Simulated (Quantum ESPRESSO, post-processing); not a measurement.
# 1T-GeS2, 1 layer: parallel layout and speed, part 3 of 3

Wanted: time, iterations and memory of 1T-GeS2, 1 layer by layout of ranks, pools and threads.

Quantum ESPRESSO 7.5; plane-wave DFT, PBE, GBRV ultrasoft pseudopotentials.

So far. Step 7 (Self-consistent run: 1 rank, 1 pool, 4 threads a rank): Counted from each run's own zero (the valence top), the vacuum level differs from the first run's by -1 meV. Step 8 (Ground state: 2 ranks, 2 pools, 1 thread a rank): Counted from each run's own zero (the valence top), the vacuum level differs from the first run's by +5 meV.

## (9) Ground state: 1 rank, 1 pool, 1 thread a rank

The input, c7.in:

```
&control
  prefix = 'c7'
  outdir = './out'
  pseudo_dir = './pseudo'
  calculation = 'scf'
  tprnfor = .true.
/
&system
  ibrav = 0
  nat = 3
  ntyp = 2
  ecutwfc = 40
  ecutrho = 200
  occupations = 'smearing'
  smearing = 'fd'
  degauss = 0.004
  assume_isolated = 'esm'
  esm_bc = 'bc1'
/
&electrons
  conv_thr = 1e-07
  mixing_beta = 0.4
  electron_maxstep = 120
  mixing_mode = 'local-TF'
/
ATOMIC_SPECIES
  S   32.0600  s_pbe_v1.4.uspp.F.UPF
  Ge  72.6300  ge_pbe_v1.4.uspp.F.UPF
CELL_PARAMETERS angstrom
  3.45000000000000 0.00000000000000 0.00000000000000
  -1.72500000000000 2.98778764305631 0.00000000000000
  0.00000000000000 0.00000000000000 18.78885438199983
ATOMIC_POSITIONS crystal
  S   0.666666666667 0.333333333333 -0.047604136624
  Ge  0.000000000000 0.000000000000 0.000000000000
  S   0.333333333333 0.666666666667 0.047604136624
K_POINTS automatic
  12 12 1 0 0 0
```

Launch:

```
$ OMP_NUM_THREADS=1 pw.x -nk 1 -in c7.in > c7.out
```

Output:

```text
[banner, memory and clock lines left out]
Program PWSCF v.7.5 starts
[...]
Message from routine setup:
[...]
number of electrons       =        26.00
     number of Kohn-Sham states=           17
     kinetic-energy cutoff     =      40.0000  Ry
     charge density cutoff     =     200.0000  Ry
[...]
number of k points=    19  Fermi-Dirac smearing, width (Ry)=  0.0040
[...]
Dense  grid:    62493 G-vectors     FFT dimensions: (  30,  30, 160)
[...]
negative rho (up, down):  2.089E-04 0.000E+00
     Starting wfcs are   17 randomized atomic wfcs
[...]
negative rho (up, down):  1.585E-07 0.000E+00
[...]
estimated scf accuracy    <       0.11333914 Ry
[...]
estimated scf accuracy    <       0.06148704 Ry
[...]
estimated scf accuracy    <       0.00473659 Ry
[...]
estimated scf accuracy    <       0.00266990 Ry
[...]
estimated scf accuracy    <       0.00231010 Ry
[...]
estimated scf accuracy    <       0.00059144 Ry
[...]
estimated scf accuracy    <       0.00036426 Ry
[...]
negative rho (up, down):  4.002E-04 0.000E+00
[...]
estimated scf accuracy    <       0.00016216 Ry
[...]
negative rho (up, down):  3.105E-04 0.000E+00
[...]
estimated scf accuracy    <       0.00064835 Ry
[...]
negative rho (up, down):  1.966E-04 0.000E+00
[...]
estimated scf accuracy    <       0.00034939 Ry
[...]
negative rho (up, down):  2.157E-04 0.000E+00
[...]
estimated scf accuracy    <       0.00016804 Ry
[...]
negative rho (up, down):  4.538E-05 0.000E+00
[...]
estimated scf accuracy    <       0.00008589 Ry
[...]
negative rho (up, down):  4.568E-05 0.000E+00
[...]
estimated scf accuracy    <       0.00000139 Ry
[...]
negative rho (up, down):  3.467E-05 0.000E+00
[...]
estimated scf accuracy    <       0.00000517 Ry
[...]
negative rho (up, down):  5.009E-05 0.000E+00
[...]
estimated scf accuracy    <       0.00000176 Ry
[...]
negative rho (up, down):  4.996E-05 0.000E+00
[...]
estimated scf accuracy    <       0.00000019 Ry
[...]
negative rho (up, down):  5.266E-05 0.000E+00
[...]
the Fermi energy is    -5.1157 ev
!    total energy              =    -261.64837518 Ry
     estimated scf accuracy    <       0.00000003 Ry
     smearing contrib. (-TS)   =      -0.00000006 Ry
     internal energy E=F+TS    =    -261.64837513 Ry
[...]
one-electron contribution =     278.00529993 Ry
     hartree contribution      =    -132.48217180 Ry
     xc contribution           =     -75.83937790 Ry
     ewald contribution        =    -331.33212536 Ry
     convergence has been achieved in  17 iterations
     negative rho (up, down):  5.266E-05 0.000E+00
[...]
Total force =     0.347377     Total SCF correction =     0.000391
[...]
```

Elapsed: 40 s, on 1 MPI rank of AMD EPYC 9R45, shared host; peak memory 0.3 GiB.

Numbers from this step:

```
Fermi energy                                                   : -5.116 eV
valence top, on the run's zero                                 : -5.819 eV
conduction bottom, on the run's zero                           : -4.562 eV
vacuum line at the lower end of the cell, over the valence top : 5.819 eV
vacuum line at the upper end of the cell, over the valence top : 5.819 eV
```

The program's own clock; routines nest. Time by routine:

| routine | wall time (s) | calls |
| --- | --- | --- |
| PWSCF | 39.59 | 1 |
| electrons | 36.72 | 1 |
| c_bands | 23.25 | 18 |
| cegterg | 21.81 | 342 |
| h_psi | 16.99 | 2973 |
| fftw | 14.89 | 47268 |
| vloc_psi | 14.33 | 2973 |
| sum_band | 7.28 | 18 |
| newd | 4.43 | 18 |
| init_run | 2.34 | 1 |
| calbec | 1.71 | 3391 |
| mix_rho | 1.59 | 18 |
| ffts | 1.36 | 1778 |
| h_psi:calbec | 1.35 | 2973 |

Counted from each run's own zero (the valence top), the vacuum level differs from the first run's by -0 meV.

## (10) The series side by side

All levels:

| level | vacuum level over the valence top (eV) | its change from the first (meV) | energy from the first (meV an atom) | SCF iterations | wall time (s) | peak memory (GiB) | CPU time (s) |
| --- | --- | --- | --- | --- | --- | --- | --- |
| 4 ranks, 4 pools, 1 thread a rank | 5.82 | 0 | 0 | 19 | 14.91 | 0.55 | 58.88 |
| 4 ranks, 2 pools, 1 thread a rank | 5.821 | 1.126 | 2.27e-4 | 22 | 16.11 | 0.46 | 63.7 |
| 4 ranks, 1 pool, 1 thread a rank | 5.821 | 1.62 | -4.54e-5 | 19 | 13.58 | 0.3 | 53.57 |
| 2 ranks, 2 pools, 2 threads a rank | 5.819 | -0.524 | 9.98e-4 | 15 | 32.55 | 0.24 | 81.61 |
| 2 ranks, 1 pool, 2 threads a rank | 5.82 | 0.126 | -4.54e-5 | 17 | 20.2 | 0.36 | 54.89 |
| 1 rank, 1 pool, 4 threads a rank | 5.819 | -0.654 | 1.81e-4 | 17 | 92.48 | 0.29 | 181.9 |
| 2 ranks, 2 pools, 1 thread a rank | 5.825 | 5.21 | -4.54e-5 | 18 | 25.73 | 0.33 | 51.09 |
| 1 rank, 1 pool, 1 thread a rank | 5.819 | -0.324 | 0 | 17 | 40.17 | 0.3 | 40.05 |

## (11) The arithmetic

Efficiency = (t₁ n₁)/(t₂ n₂) an iteration = (40.2/17 × 1) / (13.6/19 × 4) = 0.83.

## (12) Outcome

| Item | Value |
| --- | --- |
| fastest | 4 ranks, 1 pool, 1 thread a rank: 14 s, 19 iterations |
| slowest that converged | 1 rank, 1 pool, 4 threads a rank: 92 s, 17 iterations |
| largest change of the vacuum level | 5 meV |

**Reading.** The fastest choice is 4 ranks, 1 pool, 1 thread a rank: 14 s, 19 iterations. From 1 to 4 cores the time an iteration falls from 2.4 to 0.71 s, a parallel efficiency of 83 % by this measure and of 74 % in wall time; iterations differ in number and cost. On all 4 cores the layouts span 0.71 s (4 ranks, 1 pool, 1 thread a rank) to 5.4 s an iteration (1 rank, 1 pool, 4 threads a rank), and 0.24 to 0.55 GiB. Some layouts with several threads a rank ran hardly faster than one core, or slower; the cause (binding, or neighbours on the host) was not examined. The vacuum level differs by up to 6 meV between layouts, the slack that the SCF threshold leaves. Iteration counts run from 15 to 22 with the layout alone. The times come from a shared host and are rough. Peak memory is sampled during the run and can miss the peak. The geometry is as built, not relaxed.

[Logs are printed without paths, hosts, clocks, repeated set-up lines and the standing remarks that a program may print on its own settings, such as how far it seeks lower states.]

[Hosts, paths, dates, database ids (printed as entryN), source tags and the programs' standing remarks are cut or masked in the printed files.]

[Maps of the electrostatic potential energy from the unnamed code leave out the sawtooth potential of an applied field or a dipole correction, so their vacuum need not be flat; planar profiles and work functions include it.]
